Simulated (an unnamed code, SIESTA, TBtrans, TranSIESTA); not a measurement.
## two Au(111) faces with their outer planes 3.9 Å apart: electron transport

A study of how the conductance of two Au(111) faces with their outer planes 3.9 Å apart changes with the level of theory. The current runs along the third cell vector; the first and last atoms are layers of the leads.

Main program and level: SIESTA 5.4.2, TranSIESTA 5.4.2, TBtrans 5.4.2 and the unnamed code; PBE, numerical atomic orbitals (DZP), PseudoDojo norm-conserving files converted to PSML; other levels are named step by step, in the first sound run; inputs show where later runs differ.

Most raw output is cut from this account.

### Step 1. Set-up

The cell holds 12 atoms: 12 Au. Cell: a = 2.949 Å, b = 2.949 Å, c = 30.383 Å, α = 90.0°, β = 90.0°, γ = 60.0°. Regions: left electrode layer, 3 atoms (3 Au); scattering region, 6 atoms (6 Au); right electrode layer, 3 atoms (3 Au). The structure's axis is c.

As a file:

```xyz
12
Lattice="2.9486 0.0000 0.0000 1.4743 2.5536 0.0000 0.0000 0.0000 30.3831" Properties=species:S:1:pos:R:3 pbc="T T T"
Au    0.0000    0.0000    1.2038
Au    1.4743    0.8512    3.6113
Au    2.9486    1.7024    6.0189
Au    0.0000    0.0000    8.4264
Au    1.4743    0.8512   10.8340
Au    2.9486    1.7024   13.2415
Au    0.0000    0.0000   17.1415
Au    1.4743    0.8512   19.5491
Au    2.9486    1.7024   21.9566
Au    0.0000    0.0000   24.3642
Au    1.4743    0.8512   26.7717
Au    2.9486    1.7024   29.1793
```

### Step 2. Bulk run of the lead

First the electrode alone: a periodic run of one principal layer, saved for the self-energies. Its Fermi level is the reference for all that follows.

Input file ELEC.fdf:

```
SystemLabel ELEC
NumberOfAtoms 3
NumberOfSpecies 1
%block ChemicalSpeciesLabel
  1 79 Au
%endblock ChemicalSpeciesLabel
LatticeConstant 1.0 Ang
%block LatticeVectors
  2.948635 0.000000 0.000000
  1.474318 2.553593 0.000000
  0.000000 0.000000 7.222652
%endblock LatticeVectors
AtomicCoordinatesFormat Ang
%block AtomicCoordinatesAndAtomicSpecies
  0.000000 0.000000 1.203775 1
  1.474318 0.851198 3.611326 1
  2.948635 1.702395 6.018877 1
%endblock AtomicCoordinatesAndAtomicSpecies
XC.Functional GGA
XC.Authors PBE
PAO.BasisSize DZP
PAO.EnergyShift 0.01 Ry
PAO.SplitNorm 0.15
Mesh.Cutoff 300 Ry
ElectronicTemperature 300 K
Spin non-polarized
MaxSCFIterations 200
SCF.MustConverge true
SCF.DM.Tolerance 0.0001
SCF.H.Tolerance 0.001 eV
SCF.Mixer.Method Pulay
SCF.Mixer.Weight 0.05
SCF.Mixer.History 10
WriteMullikenPop 1
%block kgrid.MonkhorstPack
  10 0 0 0.0
  0 10 0 0.0
  0 0 14 0.0
%endblock kgrid.MonkhorstPack
Diag.ParallelOverK true
TS.HS.Save true
TS.DE.Save true
```

The run is started by

```sh
$ OMP_NUM_THREADS=1 mpirun -n 4 siesta ELEC.fdf > dzp.lead.out
```

Hardware: 4 MPI ranks of Arm Neoverse V2, shared host.

Numbers from this step:

```yaml
free_energy: -12094.4277 eV
fermi_energy: -1.592 eV
orbitals: 57
largest_coupling_past_the_next_principal_layer: 0 eV
```

SIESTA lists orbital radii in bohr. The longest on the lead's atoms, 6.13 bohr, is 3.24 Å, so two such orbitals overlap up to 6.49 Å; the nearest atoms of layers two apart are 9.78 Å apart. The projectors of the pseudopotentials let the Hamiltonian reach a little farther than the overlap.

The open system couples each principal layer to its neighbours alone. The stored Hamiltonian has no element past the next layer.

### Step 3. The junction at zero bias, case PBE, DZP

This step: PBE, numerical atomic orbitals (DZP), PseudoDojo norm-conserving files converted to PSML; open system by non-equilibrium Green functions (TranSIESTA 5.4.2).

The scattering region is made self-consistent with the leads attached; the density comes from a contour in the complex plane, and the charge is free to flow in or out.

Input file DEV.fdf:

```
SystemLabel DEV
NumberOfAtoms 12
NumberOfSpecies 1
%block ChemicalSpeciesLabel
  1 79 Au
%endblock ChemicalSpeciesLabel
LatticeConstant 1.0 Ang
%block LatticeVectors
  2.948635 0.000000 0.000000
  1.474318 2.553593 0.000000
  0.000000 0.000000 30.383057
%endblock LatticeVectors
AtomicCoordinatesFormat Ang
%block AtomicCoordinatesAndAtomicSpecies
  0.000000 0.000000 1.203775 1
  1.474318 0.851198 3.611326 1
  2.948635 1.702395 6.018877 1
  0.000000 0.000000 8.426427 1
  1.474318 0.851198 10.833978 1
  2.948635 1.702395 13.241528 1
  0.000000 0.000000 17.141528 1
  1.474318 0.851198 19.549079 1
  2.948635 1.702395 21.956630 1
  0.000000 0.000000 24.364180 1
  1.474318 0.851198 26.771731 1
  2.948635 1.702395 29.179282 1
%endblock AtomicCoordinatesAndAtomicSpecies
XC.Functional GGA
XC.Authors PBE
PAO.BasisSize DZP
PAO.EnergyShift 0.01 Ry
PAO.SplitNorm 0.15
Mesh.Cutoff 300 Ry
ElectronicTemperature 300 K
Spin non-polarized
MaxSCFIterations 200
SCF.MustConverge true
SCF.DM.Tolerance 0.002
SCF.H.Tolerance 0.03 eV
TS.SCF.DM.Tolerance 0.0001
TS.SCF.H.Tolerance 2.205e-04 Ry
SCF.Mixer.Method Pulay
SCF.Mixer.Weight 0.05
SCF.Mixer.History 10
WriteMullikenPop 1
%block kgrid.MonkhorstPack
  10 0 0 0.0
  0 10 0 0.0
  0 0 2 0.0
%endblock kgrid.MonkhorstPack
%block TS.Elecs
  Left
  Right
%endblock TS.Elecs
%block TS.Elec.Left
  HS ELEC.TSHS
  DM-init bulk
  chemical-potential Left
  semi-inf-direction -A3
  electrode-position 1
  bulk true
  Eta 0.0001 eV
  Out-of-core true
  tbt.Out-of-core false
%endblock TS.Elec.Left
%block TS.Elec.Right
  HS ELEC.TSHS
  DM-init bulk
  chemical-potential Right
  semi-inf-direction +A3
  electrode-position end -1
  bulk true
  Eta 0.0001 eV
  Out-of-core true
  tbt.Out-of-core false
%endblock TS.Elec.Right
%block TS.ChemPots
  Left
  Right
%endblock TS.ChemPots
%block TS.ChemPot.Left
  mu V/2
  contour.eq
    begin
      C-Left
      T-Left
    end
%endblock TS.ChemPot.Left
%block TS.Contour.C-Left
  part circle
  from -130.0 eV + V/2 to -10 kT + V/2
  points 40
  method g-legendre
%endblock TS.Contour.C-Left
%block TS.Contour.T-Left
  part tail
  from prev to inf
  points 10
  method g-fermi
%endblock TS.Contour.T-Left
%block TS.ChemPot.Right
  mu -V/2
  contour.eq
    begin
      C-Right
      T-Right
    end
%endblock TS.ChemPot.Right
%block TS.Contour.C-Right
  part circle
  from -130.0 eV - V/2 to -10 kT - V/2
  points 40
  method g-legendre
%endblock TS.Contour.C-Right
%block TS.Contour.T-Right
  part tail
  from prev to inf
  points 10
  method g-fermi
%endblock TS.Contour.T-Right
TS.Elecs.Neglect.Principal true
TS.Contours.Eq.Pole 2.5 eV
%block TS.Contours.nEq
  neq
%endblock TS.Contours.nEq
%block TS.Contour.nEq.neq
  part line
  from -|V|/2 - 5 kT to |V|/2 + 5 kT
  delta 0.02 eV
  method mid-rule
%endblock TS.Contour.nEq.neq
Diag.ParallelOverK true
SaveElectrostaticPotential true
DM.UseSaveDM true
SolutionMethod transiesta
TS.Voltage 0 eV
TS.SCF.dQ.Converge false
TS.Contours.nEq.Eta 0.005 eV
```

The run is started by

```sh
$ OMP_NUM_THREADS=1 mpirun -n 4 siesta DEV.fdf > dzp.scf0.out
```

This step gave:

* orbitals: 228
* excess charge of the open region: -4.48e-4 e

The open region is not held to a fixed charge; it ends 4.5e-4 electron under neutrality, which is small.

### Step 4. T(E) at 0 V, case PBE, DZP

This step: PBE, numerical atomic orbitals (DZP), PseudoDojo norm-conserving files converted to PSML; open system by non-equilibrium Green functions (TBtrans 5.4.2).

With the Hamiltonian fixed, the transmission follows on an energy grid along the real axis; no further self-consistency is needed.

Input file TBT.fdf:

```
TS.Voltage 0 eV
%block TBT.k
  18 0 0 0.0
  0 18 0 0.0
  0 0 1 0.0
%endblock TBT.k
%block TBT.Contour.line
  from -1.02 eV to 1.02 eV
  delta 0.04 eV
  method mid-rule
%endblock TBT.Contour.line
TBT.T.Bulk true
TBT.DOS.Gf true
TBT.T.Eig 0
TBT.Elecs.Eta 0.0001 eV
%include DEV.fdf
```

The run is started by

```sh
$ OMP_NUM_THREADS=1 mpirun -n 4 tbtrans TBT.fdf > dzp.tbt0.out
```

This step gave:

```yaml
transmission_at_the_fermi_level: 0.2514
open_channels_of_the_lead: 0.8053
conductance: 0.2515 G₀
conductance_per_area: 2.59e14 S/m²
thermopower: -2.216 μV/K
```

One spin. The transmission by energy, zero at the Fermi level:

energy (eV), transmission and a bar from the least value:
```
   -1.000      0.201 
   -0.920      0.203 #
   -0.880      0.206 ##
   -0.800      0.211 ###
   -0.720      0.217 #####
   -0.640      0.222 #######
   -0.600      0.224 #######
   -0.520      0.230 #########
   -0.440      0.235 ###########
   -0.360      0.241 #############
   -0.320      0.244 #############
   -0.240      0.249 ###############
   -0.200      0.251 ################
   -0.160      0.247 ###############
   -0.120      0.242 #############
   -0.040      0.248 ###############
    0.000      0.251 ################
    0.040      0.255 #################
    0.120      0.261 ###################
    0.160      0.264 ####################
    0.240      0.271 ######################
    0.320      0.277 ########################
    0.360      0.281 #########################
    0.440      0.286 ###########################
    0.520      0.274 #######################
    0.600      0.280 #########################
    0.640      0.283 ##########################
    0.680      0.285 ###########################
    0.720      0.271 ######################
    0.800      0.278 ########################
    0.880      0.285 ###########################
    0.920      0.289 ############################
    1.000      0.296 ##############################
```

At the mean Fermi level; k in fractions of b1, b2. Transmission by k, the first 40 of 164 rows:

```
      k1         k2    weight         t
 -0.4444  -8.26e-18  0.006173    0.1477
 -0.3889  -1.18e-17  0.006173    0.2749
 -0.3333  -2.20e-17  0.006173    0.2979
 -0.2778   1.34e-17  0.006173     0.344
 -0.2222  -4.13e-18  0.006173    0.4257
 -0.1667  -1.10e-17  0.006173    0.5554
 -0.1111  -2.07e-18  0.006173    0.7555
-0.05556  -1.03e-18  0.006173   4.16e-8
       0          0  0.003086   2.07e-9
     0.5   1.20e-17  0.003086   0.08525
 -0.4444    0.05556  0.006173   0.07284
 -0.3889    0.05556  0.006173    0.2419
 -0.3333    0.05556  0.006173    0.2879
 -0.2778    0.05556  0.006173    0.3161
 -0.2222    0.05556  0.006173    0.3736
 -0.1667    0.05556  0.006173    0.4697
 -0.1111    0.05556  0.006173    0.6166
-0.05556    0.05556  0.006173    0.8225
       0    0.05556  0.006173   4.16e-8
 0.05556    0.05556  0.006173   4.16e-8
  0.1111    0.05556  0.006173    0.8225
  0.1667    0.05556  0.006173    0.6166
  0.2222    0.05556  0.006173    0.4697
  0.2778    0.05556  0.006173    0.3736
  0.3333    0.05556  0.006173    0.3161
  0.3889    0.05556  0.006173    0.2879
  0.4444    0.05556  0.006173    0.2419
     0.5    0.05556  0.006173   0.07283
 -0.4444     0.1111  0.006173  7.86e-13
 -0.3889     0.1111  0.006173   0.04478
 -0.3333     0.1111  0.006173    0.2661
 -0.2778     0.1111  0.006173    0.3026
 -0.2222     0.1111  0.006173    0.3314
 -0.1667     0.1111  0.006173    0.3921
 -0.1111     0.1111  0.006173    0.4872
-0.05556     0.1111  0.006173    0.6166
       0     0.1111  0.006173    0.7555
 0.05556     0.1111  0.006173    0.8225
  0.1111     0.1111  0.006173    0.7555
  0.1667     0.1111  0.006173    0.6166
```

Mulliken DOS an atom, one spin over height of the atomic layer and energy from the Fermi level.

Values in states/eV, 22 rows by 6 columns, each cell a mean:
```
0.158 0.155 0.165 0.165 0.155 0.158
0.180 0.160 0.164 0.164 0.160 0.180
0.199 0.159 0.161 0.161 0.159 0.199
0.191 0.145 0.159 0.159 0.145 0.191
0.162 0.126 0.154 0.154 0.126 0.162
0.120 0.108 0.150 0.150 0.108 0.120
0.113 0.112 0.158 0.158 0.112 0.113
0.109 0.116 0.159 0.159 0.116 0.109
0.108 0.125 0.162 0.162 0.125 0.108
0.114 0.139 0.167 0.167 0.139 0.114
0.130 0.156 0.171 0.171 0.156 0.130
0.159 0.173 0.173 0.173 0.173 0.159
0.211 0.192 0.177 0.177 0.192 0.211
0.253 0.181 0.165 0.165 0.181 0.253
0.170 0.120 0.142 0.142 0.120 0.170
0.110 0.090 0.134 0.134 0.090 0.110
0.101 0.087 0.137 0.137 0.087 0.101
0.100 0.092 0.144 0.144 0.092 0.100
0.105 0.109 0.157 0.157 0.109 0.105
0.115 0.136 0.172 0.172 0.136 0.115
0.132 0.173 0.188 0.188 0.173 0.132
0.235 0.236 0.195 0.195 0.236 0.235
```
Columns: height of the atomic layer (Å) from 8.43 to 22.0 (not evenly spaced); rows upwards: energy from the Fermi level (eV) from -1 to 1.

One spin. Open channels of the lead against energy, zero at the Fermi level:

energy (eV), open channels of the lead and a bar from the least value:
```
   -1.000      0.669 
   -0.920      0.669 
   -0.880      0.670 
   -0.800      0.670 
   -0.720      0.670 
   -0.640      0.670 
   -0.600      0.676 #
   -0.520      0.676 #
   -0.440      0.713 ######
   -0.360      0.750 ###########
   -0.320      0.803 ###################
   -0.240      0.824 ######################
   -0.160      0.824 ######################
   -0.120      0.805 ###################
   -0.040      0.805 ###################
    0.000      0.805 ###################
    0.040      0.805 ###################
    0.120      0.805 ###################
    0.160      0.805 ###################
    0.240      0.805 ###################
    0.320      0.805 ###################
    0.360      0.805 ###################
    0.440      0.805 ###################
    0.520      0.805 ###################
    0.600      0.861 ###########################
    0.640      0.861 ###########################
    0.720      0.879 ##############################
    0.800      0.879 ##############################
    0.880      0.879 ##############################
    0.920      0.879 ##############################
    1.000      0.879 ##############################
```

One spin; device region. Table of density of states, device by energy, zero at the Fermi level; read off at these points:

```
energy (eV)  density of states, device (states/eV)
     -1.000                                   1.47
     -0.920                                   1.09
     -0.880                                  0.970
     -0.800                                  0.855
     -0.720                                  0.770
     -0.640                                  0.694
     -0.600                                  0.670
     -0.520                                  0.642
     -0.440                                  0.661
     -0.360                                  0.718
     -0.320                                  0.839
     -0.240                                   1.21
     -0.200                                   1.22
     -0.160                                   1.22
     -0.120                                   1.11
     -0.040                                   1.00
      0.000                                  0.957
      0.040                                  0.917
      0.120                                  0.851
      0.160                                  0.825
      0.240                                  0.788
      0.320                                  0.767
      0.360                                  0.762
      0.440                                  0.775
      0.520                                  0.751
      0.600                                  0.898
      0.640                                  0.939
      0.720                                   1.02
      0.800                                   1.04
      0.880                                   1.01
      0.920                                  0.985
      1.000                                  0.940
```

The conductance is 0.251 G0. The thermopower is negative, since T(E) rises through the Fermi level. By hand: With G0 = 2e²/h = 77.48 µS, G = 0.251 × 77.48 µS = 19.5 µS, a resistance of 51.3 kΩ a cell. Mott's formula S = −(π²k²T/3e) d ln T/dE has the factor 7.33 µV/K × eV at 300 K; T(−0.05 eV) = 0.2474 and T(+0.05 eV) = 0.2554 give a slope of 0.317 per eV and S ≈ -2.32 µV/K, against -2.22 from the full integral. Per area that is a resistance of 0.00386 Ω µm², or 2.66 fΩ m² once the contact resistance of the lead's 0.8054 channels (thermal mean) is taken off.

### Step 5. The same cell by plane waves

This step: PBE, plane waves with PAW; transmission by layers (unnamed code).

Plane waves have no basis tied to the atoms, so this run checks the orbital bases from outside. It uses PAW potentials and a periodic cell whose end atoms stand for the leads. Level: PBE, plane waves with PAW; transmission by layers.

Input file input.yaml:

```yaml
crystal:
  lattice:
    - [2.9486352775, 0.0, 0.0]
    - [1.4743176388, 2.5535930569, 0.0]
    - [0.0, 0.0, 30.3830568477]
  atoms:
    - { symbol: Au, position: [0.0, 0.0, 0.0396199539] }
    - { symbol: Au, position: [0.333333333, 0.333333333, 0.1188598617] }
    - { symbol: Au, position: [0.666666667, 0.666666667, 0.1980997694] }
    - { symbol: Au, position: [0.0, 0.0, 0.2773396772] }
    - { symbol: Au, position: [0.333333333, 0.333333333, 0.356579585] }
    - { symbol: Au, position: [0.666666667, 0.666666667, 0.4358194928] }
    - { symbol: Au, position: [0.0, 0.0, 0.5641805072] }
    - { symbol: Au, position: [0.333333333, 0.333333333, 0.643420415] }
    - { symbol: Au, position: [0.666666667, 0.666666667, 0.7226603228] }
    - { symbol: Au, position: [0.0, 0.0, 0.8019002306] }
    - { symbol: Au, position: [0.333333333, 0.333333333, 0.8811401383] }
    - { symbol: Au, position: [0.666666667, 0.666666667, 0.9603800461] }
kpoints:
  mp_grid: { grid: [10, 10, 1] }
hamiltonian:
  xc: pbe
scf:
  occupations: { method: fermi_dirac, width: 0.05 }
output:
  transmission: { leads: [[0, 3]], e_range: [-1.0, 1.0], de: 0.04, kmesh: [18, 18] }
  write_potential: true
  write_density: true
  volumetric_format: npy
```

The run is started by

```sh
$ dft run input.yaml --threads 4 --pin off --max-ram 8192MiB --backend cpu --events-out ev --progress --plain --runs-dir out
```

Wall time 52 s (4 threads); peak memory 0.94 GiB; 2.5 min of CPU time.

This step gave:

```yaml
free_energy: -157791.2727 eV
transmission_at_the_fermi_level: 0.2348
```

One spin. The transmission by energy, zero at the Fermi level:

energy (eV), transmission and a bar from the least value:
```
   -1.000      0.189 
   -0.920      0.191 #
   -0.800      0.197 ###
   -0.720      0.201 ####
   -0.600      0.212 ########
   -0.520      0.216 ##########
   -0.440      0.220 ###########
   -0.320      0.227 #############
   -0.240      0.230 ###############
   -0.160      0.222 ############
   -0.040      0.231 ###############
    0.000      0.235 ################
    0.040      0.238 #################
    0.160      0.246 ####################
    0.240      0.252 ######################
    0.320      0.258 ########################
    0.400      0.264 ###########################
    0.440      0.248 #####################
    0.520      0.255 #######################
    0.600      0.259 #########################
    0.640      0.262 ##########################
    0.720      0.250 ######################
    0.800      0.257 ########################
    0.920      0.267 ############################
    1.000      0.274 ##############################
```

One spin. The open channels of the lead by energy, zero at the Fermi level:

energy (eV), open channels of the lead and a bar from the least value:
```
   -1.000      0.670 
   -0.920      0.670 
   -0.800      0.670 
   -0.720      0.670 
   -0.600      0.676 #
   -0.520      0.713 ######
   -0.440      0.713 ######
   -0.320      0.824 ######################
   -0.240      0.824 ######################
   -0.160      0.806 ###################
   -0.040      0.806 ###################
    0.000      0.806 ###################
    0.040      0.806 ###################
    0.160      0.806 ###################
    0.240      0.806 ###################
    0.320      0.806 ###################
    0.440      0.806 ###################
    0.520      0.824 ######################
    0.600      0.861 ###########################
    0.720      0.880 ##############################
    0.800      0.880 ##############################
    0.920      0.880 ##############################
    1.000      0.880 ##############################
```

The transmission at the Fermi level is 0.235.

The transmission at the Fermi level comes to 0.235.

### Step 6. Self-consistent junction, 0 V, case basis TZP, energy shift 0.002 Ry

This step: PBE, numerical atomic orbitals (TZP), PseudoDojo norm-conserving files converted to PSML; open system by non-equilibrium Green functions (TranSIESTA 5.4.2).

Changed here: basis TZP, energy shift 0.002 Ry. A smaller basis is cheaper as a rule and a larger one more complete; the conductance shows what that is worth. The electrode was run again at this level first.

DEV.fdf: that of step 3 with these lines changed.

```diff
@@ -29,4 +29,4 @@
 XC.Authors PBE
-PAO.BasisSize DZP
-PAO.EnergyShift 0.01 Ry
+PAO.BasisSize TZP
+PAO.EnergyShift 0.002 Ry
 PAO.SplitNorm 0.15
```

The run is started by

```sh
$ OMP_NUM_THREADS=1 mpirun -n 4 siesta DEV.fdf > long.scf0.out
```

The open region is not held to a fixed charge; it ends 3.4e-4 electron under neutrality, which is small.

(Continued in part 2 of 3.)

[Logs are printed without paths, hosts, clocks, repeated set-up lines and the standing remarks that a program may print on its own settings, such as how far it seeks lower states.]

[Hosts, paths, dates, database ids (printed as entryN), source tags and the programs' standing remarks are cut or masked in the printed files.]
